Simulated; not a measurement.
# SiC/Be2C/ZrB2: a contact from a semiconductor to a metal, part 5 of 6

Wanted: barrier heights, local density of states and T(E) for SiC/Be2C/ZrB2. The semiconductor is SiC zinc blende(111), undoped, with its far face capped by hydrogen, and the metal is ZrB2 AlB2(0001), with Be2C fluorite(111) between them (whole trilayers). After relaxation the nearest pair at the metal is Zr–Be at 2.60 Å, at a slant. The common net has a side of 3.097 Å, which strains the semiconductor by +0.0 %, the layer between by +1.1 % and the metal by -2.6 %, against typed lattice constants near PBE's. The first steps treat the bulk crystals alone.

PBE DFT, plane waves, PAW files (the session's first sound run).

So far. Step 4 (Relaxing the interfaces): The largest force component on a free atom ends at 0.023 eV/Å. At one or more of this run's solves the program warned of density in the dipole ramp over its bound, where dipole, forces and levels can be off. Step 5 (The contact's transmission, atomic planes in the …): The semiconductor's channels close between -0.95 and +0.50 eV.

**6. The contact's transmission, atomic planes in the barrier 9, gap between the electrodes 10.31 Å**

Level of this step: PBE DFT, plane waves, PAW files; ballistic transmission by layer matching between semi-infinite leads.

System of this step: SiC/Be2C/ZrB2. The cell holds 42 atoms: 10 C, 7 Si, 6 Be, 6 Zr, 12 B and 1 H. Cell: a = 3.097 Å, b = 3.097 Å, c = 60.942 Å, α = 90.0°, β = 90.0°, γ = 120.0°. Regions: left electrode, 14 atoms (7 C and 7 Si); barrier, 9 atoms (6 Be and 3 C); right electrode, 18 atoms (6 Zr and 12 B). Vacuum lies along c.

A thicker layer between them.

input.yaml

```yaml
crystal:
  lattice:
    - [3.097, 0.0, 0.0]
    - [-1.5485, 2.6820806755, 0.0]
    - [0.0, 0.0, 60.9420840311]
  atoms:
    - { symbol: C, position: [0.66666667, 0.33333333, 0.1329130785] }
    - { symbol: Si, position: [0.0, 0.0, 0.1432853745] }
    - { symbol: C, position: [0.0, 0.0, 0.1744061202] }
    - { symbol: Si, position: [0.33333333, 0.66666667, 0.1847784162] }
    - { symbol: C, position: [0.33333333, 0.66666667, 0.2158991618] }
    - { symbol: Si, position: [0.66666667, 0.33333333, 0.2262714578] }
    - { symbol: C, position: [0.66666667, 0.33333333, 0.2573922035] }
    - { symbol: Si, position: [0.0, 0.0, 0.2677644995] }
    - { symbol: C, position: [0.0, 0.0, 0.2988852451] }
    - { symbol: Si, position: [0.33333333, 0.66666667, 0.3092575411] }
    - { symbol: C, position: [0.33333333, 0.66666667, 0.3403782868] }
    - { symbol: Si, position: [0.66666667, 0.33333333, 0.3507505828] }
    - { symbol: C, position: [0.66666667, 0.33333333, 0.3819465758] }
    - { symbol: Si, position: [0.0, 0.0, 0.39214109] }
    - { symbol: Be, position: [0.33333333, 0.66666667, 0.4296719195] }
    - { symbol: C, position: [0.66666667, 0.33333333, 0.4407620563] }
    - { symbol: Be, position: [0.0, 0.0, 0.4483075219] }
    - { symbol: Be, position: [0.66666667, 0.33333333, 0.4705500898] }
    - { symbol: C, position: [0.0, 0.0, 0.4824522941] }
    - { symbol: Be, position: [0.33333333, 0.66666667, 0.4905668579] }
    - { symbol: Be, position: [0.0, 0.0, 0.5122214677] }
    - { symbol: C, position: [0.33333333, 0.66666667, 0.5250967888] }
    - { symbol: Be, position: [0.66666667, 0.33333333, 0.5303120123] }
    - { symbol: Zr, position: [0.0, 0.0, 0.5613591815] }
    - { symbol: B, position: [0.33333333, 0.66666667, 0.5903971309] }
    - { symbol: B, position: [0.66666667, 0.33333333, 0.5906435975] }
    - { symbol: Zr, position: [0.0, 0.0, 0.6200921187] }
    - { symbol: B, position: [0.33333333, 0.66666667, 0.6495415328] }
    - { symbol: B, position: [0.66666667, 0.33333333, 0.6495415328] }
    - { symbol: Zr, position: [0.0, 0.0, 0.6789909469] }
    - { symbol: B, position: [0.33333333, 0.66666667, 0.708440361] }
    - { symbol: B, position: [0.66666667, 0.33333333, 0.708440361] }
    - { symbol: Zr, position: [0.0, 0.0, 0.7378897751] }
    - { symbol: B, position: [0.33333333, 0.66666667, 0.7673391893] }
    - { symbol: B, position: [0.66666667, 0.33333333, 0.7673391893] }
    - { symbol: Zr, position: [0.0, 0.0, 0.7967886034] }
    - { symbol: B, position: [0.33333333, 0.66666667, 0.8262380175] }
    - { symbol: B, position: [0.66666667, 0.33333333, 0.8262380175] }
    - { symbol: Zr, position: [0.0, 0.0, 0.8556874316] }
    - { symbol: B, position: [0.33333333, 0.66666667, 0.8851368457] }
    - { symbol: B, position: [0.66666667, 0.33333333, 0.8851368457] }
    - { symbol: H, position: [0.66666667, 0.33333333, 0.1148631543] }
kpoints:
  mp_grid: { grid: [12, 12, 1] }
scf:
  occupations: { method: fermi_dirac, width: 0.1 }
  max_iter: 150
hamiltonian:
  xc: pbe
efield:
  axis: 3
  dipole_correction: true
output:
  transmission:
    kmesh: [18, 18]
    e_range: [-2.5, 2.5]
    de: 0.05
    leads: [[5, 7], [32, 35]]
  dos: { projected: true, e_range: [-6, 5], de: 0.05 }
  write_potential: true
  write_density: true
  volumetric_format: npy
```

Started as:

```
dft run input.yaml --threads 4 --pin off --max-ram 12288MiB --backend cpu --events-out ev --progress --plain --runs-dir out
```

Numbers of over 12 decimals in the logs are rounded to 6 here.

The log of the run:

```text
[...]
Crystal: 42 atoms, lattice volume = 506.210 Å³
Basis set: ecut = 420 eV, 9839 PW (Γ)
Bands: 137, of which v1, the nominal top of the filled ones, is band 95 counted from 1 (94 counted from 0)
Symmetry: 6 space group operations
[...]
k-points: 19 of 144 (time reversal used)
[...]
SCF iter   1: F=—  HF=-34523.926077 eV  |F-HF|=—  |Δ(HF+E_count)|=         —  Δρ=4.98e-3  dr2=8.43e0  ethr=1.77e-3  p=-0.206 e·Å  D=-7.38e-2 V/Å  ΔV_dip=4.50 eV  dr2_dipole=2.11e-2  V_vac-E_F(+/−)=6.28/1.75 eV  ⟨swp⟩=11.5  Hψ=17288  notcnv=0  defer=272
[...]
SCF iter  14: F=-34523.743119 eV  HF=-34523.743119 eV  |F-HF|=8.37e-8  |Δ(HF+E_count)|=   8.20e-9  Δρ=1.33e-6  dr2=6.93e-8  ethr=5.29e-11  p=-0.134 e·Å  D=-4.78e-2 V/Å  ΔV_dip=2.91 eV  dr2_dipole=2.37e-8  V_vac-E_F(+/−)=6.16/3.25 eV  ⟨swp⟩=21.3  Hψ=14449  notcnv=0
[...]
SCF 1 converged in 14 iterations: F = -34523.743119 eV  dr2 = 6.93e-8
[...]
transmission: 193 of 1924 steps passed
transmission: 385 of 1924 steps passed
[...]
transmission: 1924 of 1924 steps passed
[...]
SCF converged after 14 iterations
Free energy (F): -34523.743119 eV
[...]
Internal energy: -34523.533658 eV  (E = F + TS)
E sigma→0 (E₀):  -34523.638388 eV
Entropy (-TS):   -0.209461 eV (-4.987 meV/atom)
Fermi energy:    8.867107 eV
Dipole field:    D = -0.047673 V/Å  (p = -0.133364 e·Å, saw-weighted, corrected)
Work function:   Φ+ = 6.1586 eV (in doubt: plateau slope 3.6e-2 eV/Å)   Φ− = 3.2569 eV
[...]
--- Band table (eV; the first three rows and the last of 19) ---
  k-point 0: bands = [... 91 lower, 9.1056, 9.4150, 9.6682, 9.6917, 9.6917, 9.8112, 9.8112, 10.0583, ... 38 higher]
  k-point 1: bands = [... 91 lower, 8.8513, 9.1845, 9.3619, 9.5518, 9.6466, 9.7973, 10.0164, 10.1869, ... 38 higher]
  k-point 2: bands = [... 91 lower, 8.3210, 8.3962, 9.0418, 9.1739, 9.4161, 10.1564, 10.2497, 10.3096, ... 38 higher]
  k-point 18: bands = [... 91 lower, 6.5518, 6.9218, 8.7161, 9.1554, 9.1554, 9.8514, 10.1380, 10.7050, ... 38 higher]
--- Transmission ---
  basis      : 73 plane waves across, 52 finite elements along
  points     : 37, standing for a mesh of 18 x 18
[...]
channels       : 0.000000e0 a spin
[...]
slowest decay  : 0.1657 /Å at (0.5000, 0.0000)
[...]
channels       : 2.067901e-1 a spin
[...]
slowest decay  : 0.0266 /Å at (0.2222, 0.2222)
  junction   : crystal 0 to crystal 1, 16.95 to 42.97 Å
    transmission   : 0.000000e0 a spin
[...]
```

It took 2.4 min on 4 threads of Intel Xeon Platinum 8488C (Sapphire Rapids), shared host; peak memory 2.7 GiB.

This step gave:

| Item | Value |
| --- | --- |
| free energy | -34523.7431 eV |
| Fermi energy | 8.867 eV |
| potential step in the lower lead | 7.4 meV |
| potential step in the upper lead | 96.7 meV |

One spin. Table of transmission, zone mean by energy, zero at the Fermi level:

energy (eV), transmission, zone mean and a bar:
```
    -2.50      0.141 ###################
    -2.45      0.218 ##############################
    -2.35      0.106 ###############
    -2.25      0.100 ##############
    -2.15      0.052 #######
    -2.00      0.049 #######
    -1.80      0.082 ###########
    -1.75      0.089 ############
    -1.65      0.063 #########
    -1.45      0.048 #######
    -1.30      0.037 #####
    -1.10      0.005 #
    -0.95      0.000 
    -0.80      0.000 
    -0.60      0.000 
    -0.45      0.000 
    -0.25      0.000 
    -0.10      0.000 
     0.00      0.000 
     0.10      0.000 
     0.25      0.000 
     0.45      0.000 
     0.60      0.000 
     0.80      0.000 
     0.95      0.000 
     1.10      0.000 
     1.30      0.003 
     1.45      0.027 ####
     1.65      0.070 ##########
     1.80      0.109 ###############
     1.95      0.144 ####################
     2.00      0.116 ################
     2.15      0.115 ################
     2.35      0.086 ############
     2.50      0.069 #########
```

One spin. The open channels, zone mean by energy, zero at the Fermi level:

```
energy (eV)  lower lead  upper lead
      -2.50        1.52       0.543
      -2.35        1.41       0.846
      -2.25        1.35           1
      -2.10        1.21           1
      -1.95       0.972       0.870
      -1.80        0.75       0.815
      -1.70       0.657       0.769
      -1.55       0.509       0.731
      -1.40       0.435       0.787
      -1.30       0.306       0.676
      -1.15       0.157       0.639
      -1.00      0.0648       0.472
      -0.90           0       0.528
      -0.75           0       0.546
      -0.60           0       0.318
      -0.45           0       0.225
      -0.35           0       0.225
      -0.20           0       0.299
      -0.05           0       0.225
       0.00           0       0.207
       0.05           0       0.207
       0.20           0       0.410
       0.35           0       0.522
       0.45     0.00926       0.559
       0.60      0.0278       0.707
       0.75      0.0648       0.799
       0.90       0.120       0.769
       1.00       0.120       0.886
       1.15       0.176        1.09
       1.30       0.176        1.15
       1.40       0.213        1.25
       1.55       0.306        1.42
       1.70       0.306        1.41
       1.80       0.343        1.64
       1.95       0.361        1.60
       2.10       0.472        1.60
       2.25       0.528        1.65
       2.35       0.528        1.61
       2.50       0.602        1.65
```

Projected DOS an atom over height of the atomic layer and energy from the Fermi level. Layers: H C Si C Si C Si C Si C Si C Si C Si Be C Be Be C Be Be BeC Zr B2 Zr B2 Zr B2 Zr B2 Zr B2 Zr B2; projections on atoms miss part of the total, and the computed bands can run out at the top of the range; a column is the mean of 3 neighbouring layers, the last of those left over.

Ten even steps from '0' (0.00 states/eV) to '9' (1.02 states/eV), each cell a mean:
```
223220035966
222220046845
223220044746
111110033635
111120043644
000020054534
000010033533
000000033522
000000022211
000020041114
000030011118
000010000113
111101011325
232311023532
264535235768
363633224544
364642225663
364542225653
354542334342
343432323332
333332222222
433332222222
```
Columns: height of the atomic layer (Å) from 7.94 to 53.0 (not evenly spaced); rows upwards: energy from the Fermi level (eV) from -6 to 5.

The semiconductor's channels close between -1.00 and +0.45 eV. In the worse lead the potential repeats within 97 meV, which the program flags as too much for a lead, so the metal lead, which has this step, is on the short side. At one or more of this run's solves the program warned of density in the dipole ramp over its bound, where dipole, forces and levels can be off.

**7. T(E) from the semiconductor into the metal, atomic planes in the barrier 12, gap between the electrodes 12.85 Å**

System of this step: SiC/Be2C/ZrB2. The cell holds 45 atoms: 11 C, 7 Si, 8 Be, 6 Zr, 12 B and 1 H. Its edges and angles: a = 3.097 Å, b = 3.097 Å, c = 63.482 Å, α = 90.0°, β = 90.0°, γ = 120.0°. Regions: left electrode, 14 atoms (7 C and 7 Si); barrier, 12 atoms (8 Be and 4 C); right electrode, 18 atoms (6 Zr and 12 B). Vacuum lies along c.

A thicker layer between them.

input.yaml

```yaml
crystal:
  lattice:
    - [3.097, 0.0, 0.0]
    - [-1.5485, 2.6820806755, 0.0]
    - [0.0, 0.0, 63.4816246421]
  atoms:
    - { symbol: C, position: [0.66666667, 0.33333333, 0.1275959783] }
    - { symbol: Si, position: [0.0, 0.0, 0.1375533374] }
    - { symbol: C, position: [0.0, 0.0, 0.1674291181] }
    - { symbol: Si, position: [0.33333333, 0.66666667, 0.1773864773] }
    - { symbol: C, position: [0.33333333, 0.66666667, 0.2072622579] }
    - { symbol: Si, position: [0.66666667, 0.33333333, 0.2172196171] }
    - { symbol: C, position: [0.66666667, 0.33333333, 0.2470953978] }
    - { symbol: Si, position: [0.0, 0.0, 0.2570527569] }
    - { symbol: C, position: [0.0, 0.0, 0.2869285376] }
    - { symbol: Si, position: [0.33333333, 0.66666667, 0.2968858967] }
    - { symbol: C, position: [0.33333333, 0.66666667, 0.3267616774] }
    - { symbol: Si, position: [0.66666667, 0.33333333, 0.3367190366] }
    - { symbol: C, position: [0.66666667, 0.33333333, 0.3666670544] }
    - { symbol: Si, position: [0.0, 0.0, 0.3764537438] }
    - { symbol: Be, position: [0.33333333, 0.66666667, 0.4124831772] }
    - { symbol: C, position: [0.66666667, 0.33333333, 0.4231296604] }
    - { symbol: Be, position: [0.0, 0.0, 0.4303732746] }
    - { symbol: Be, position: [0.66666667, 0.33333333, 0.4517260432] }
    - { symbol: C, position: [0.0, 0.0, 0.4631521077] }
    - { symbol: Be, position: [0.33333333, 0.66666667, 0.4709420536] }
    - { symbol: Be, position: [0.0, 0.0, 0.491730385] }
    - { symbol: C, position: [0.33333333, 0.66666667, 0.5031564495] }
    - { symbol: Be, position: [0.66666667, 0.33333333, 0.5109463955] }
    - { symbol: Be, position: [0.33333333, 0.66666667, 0.5317347268] }
    - { symbol: C, position: [0.66666667, 0.33333333, 0.5440949792] }
    - { symbol: Be, position: [0.0, 0.0, 0.5491015711] }
    - { symbol: Zr, position: [0.33333333, 0.66666667, 0.5789067188] }
    - { symbol: B, position: [0.66666667, 0.33333333, 0.6067830241] }
    - { symbol: B, position: [0.0, 0.0, 0.6070196309] }
    - { symbol: Zr, position: [0.33333333, 0.66666667, 0.6352900834] }
    - { symbol: B, position: [0.66666667, 0.33333333, 0.6635613931] }
    - { symbol: B, position: [0.0, 0.0, 0.6635613931] }
    - { symbol: Zr, position: [0.33333333, 0.66666667, 0.6918327028] }
    - { symbol: B, position: [0.66666667, 0.33333333, 0.7201040125] }
    - { symbol: B, position: [0.0, 0.0, 0.7201040125] }
    - { symbol: Zr, position: [0.33333333, 0.66666667, 0.7483753222] }
    - { symbol: B, position: [0.66666667, 0.33333333, 0.7766466319] }
    - { symbol: B, position: [0.0, 0.0, 0.7766466319] }
    - { symbol: Zr, position: [0.33333333, 0.66666667, 0.8049179415] }
    - { symbol: B, position: [0.66666667, 0.33333333, 0.8331892512] }
    - { symbol: B, position: [0.0, 0.0, 0.8331892512] }
    - { symbol: Zr, position: [0.33333333, 0.66666667, 0.8614605609] }
    - { symbol: B, position: [0.66666667, 0.33333333, 0.8897318706] }
    - { symbol: B, position: [0.0, 0.0, 0.8897318706] }
    - { symbol: H, position: [0.66666667, 0.33333333, 0.1102681294] }
kpoints:
  mp_grid: { grid: [12, 12, 1] }
scf:
  occupations: { method: fermi_dirac, width: 0.1 }
  max_iter: 150
hamiltonian:
  xc: pbe
efield:
  axis: 3
  dipole_correction: true
output:
  transmission:
    kmesh: [18, 18]
    e_range: [-2.5, 2.5]
    de: 0.05
    leads: [[5, 7], [35, 38]]
  dos: { projected: true, e_range: [-6, 5], de: 0.05 }
  write_potential: true
  write_density: true
  volumetric_format: npy
```

The log of the run:

```text
[...]
Crystal: 45 atoms, lattice volume = 527.304 Å³
Basis set: ecut = 420 eV, 10245 PW (Γ)
Bands: 144, of which v1, the nominal top of the filled ones, is band 99 counted from 1 (98 counted from 0)
Symmetry: 6 space group operations
[...]
k-points: 19 of 144 (time reversal used)
[...]
points     : 37, standing for a mesh of 18 x 18
[...]
channels       : 0.000000e0 a spin
[...]
slowest decay  : 0.1659 /Å at (0.5000, 0.0000)
[...]
channels       : 2.067901e-1 a spin
[...]
slowest decay  : 0.0266 /Å at (0.2222, 0.2222)
  junction   : crystal 0 to crystal 1, 16.95 to 45.51 Å
    transmission   : 0.000000e0 a spin
[...]
[key lines of the parts left out:]
SCF converged after 15 iterations
Free energy (F): -34960.789609 eV
Fermi energy:    8.901380 eV
Dipole field:    D = -0.045922 V/Å  (p = -0.133819 e·Å, saw-weighted, corrected)
Work function:   Φ+ = 6.1624 eV (in doubt: plateau slope 4.0e-2 eV/Å)   Φ− = 3.2516 eV
```

It took 2.3 min on 4 threads; peak memory 2.9 GiB.

One spin. Transmission, zone mean against energy, zero at the Fermi level:

```
energy (eV)  transmission, zone mean
      -2.50                  0.00866
      -2.35                   0.0471
      -2.25                    0.137
      -2.15                   0.0943
      -2.05                    0.148
      -2.00                    0.119
      -1.80                    0.137
      -1.65                    0.107
      -1.45                   0.0723
      -1.30                   0.0333
      -1.10                   0.0135
      -0.95                        0
      -0.80                        0
      -0.60                        0
      -0.45                        0
      -0.25                        0
      -0.10                        0
       0.00                        0
       0.10                        0
       0.25                        0
       0.45                        0
       0.60                        0
       0.80                        0
       0.95                        0
       1.10                   2.9e-4
       1.30                  0.00432
       1.45                   0.0312
       1.50                   0.0484
       1.65                   0.0316
       1.80                   0.0738
       2.00                   0.0626
       2.15                   0.0591
       2.35                   0.0390
       2.50                   0.0316
```

The semiconductor's channels close between -1.00 and +0.45 eV. In the worse lead the potential repeats within 97 meV, which the program flags as too much for a lead, so the metal lead, which has this step, is on the short side. At one or more of this run's solves the program warned of density in the dipole ramp over its bound, where dipole, forces and levels can be off.

**8. The series together**

Times are for 4 threads of Intel Xeon Platinum 8488C (Sapphire Rapids), shared host. The runs compared:

```
no.  gap between the electrodes (Å)  potential step in the lower lead (meV)     time  memory (GiB)
  1                            7.77                                     2.3  2.1 min           2.5
  2                           10.31                                     7.4  2.4 min           2.7
  3                           12.85                                     9.5  2.3 min           2.9
```

The runs together. Transmission, zone mean against energy, zero at the Fermi level:

```
energy (eV)     7.77    10.31    12.85
     -2.450   0.0450    0.218   0.0289
     -2.400   0.0339    0.186   0.0395
     -2.250   0.0375   0.0999    0.137
     -2.200   0.0335   0.0713    0.125
     -2.100   0.0736   0.0578    0.114
     -2.050   0.0635   0.0590    0.148
     -2.000   0.0524   0.0494    0.119
     -1.800   0.0853   0.0824    0.137
     -1.600   0.0580   0.0494   0.0847
     -1.400   0.0424   0.0422   0.0736
     -1.200   0.0345   0.0120   0.0180
     -1.000  0.00326   6.9e-4   8.4e-4
     -0.800        0        0        0
     -0.600        0        0        0
     -0.400        0        0        0
     -0.200        0        0        0
      0.000        0        0        0
      0.200        0        0        0
      0.400        0        0        0
      0.600        0        0        0
      0.800        0        0        0
      1.000        0        0        0
      1.200  0.00106  0.00137  0.00142
      1.400   0.0161   0.0206   0.0259
      1.600   0.0445   0.0620   0.0333
      1.800   0.0800    0.109   0.0738
      1.950    0.122    0.144   0.0649
      2.000    0.147    0.116   0.0626
      2.150    0.196    0.115   0.0591
      2.200    0.176    0.113   0.0548
      2.400    0.171   0.0775   0.0348
```

(Part 5 of 6 ends here.)

[Logs are printed without paths, hosts, clocks, repeated set-up lines and the standing remarks that a program may print on its own settings, such as how far it seeks lower states.]

[Hosts, paths, dates, database ids (printed as entryN), source tags and the programs' standing remarks are cut or masked in the printed files.]
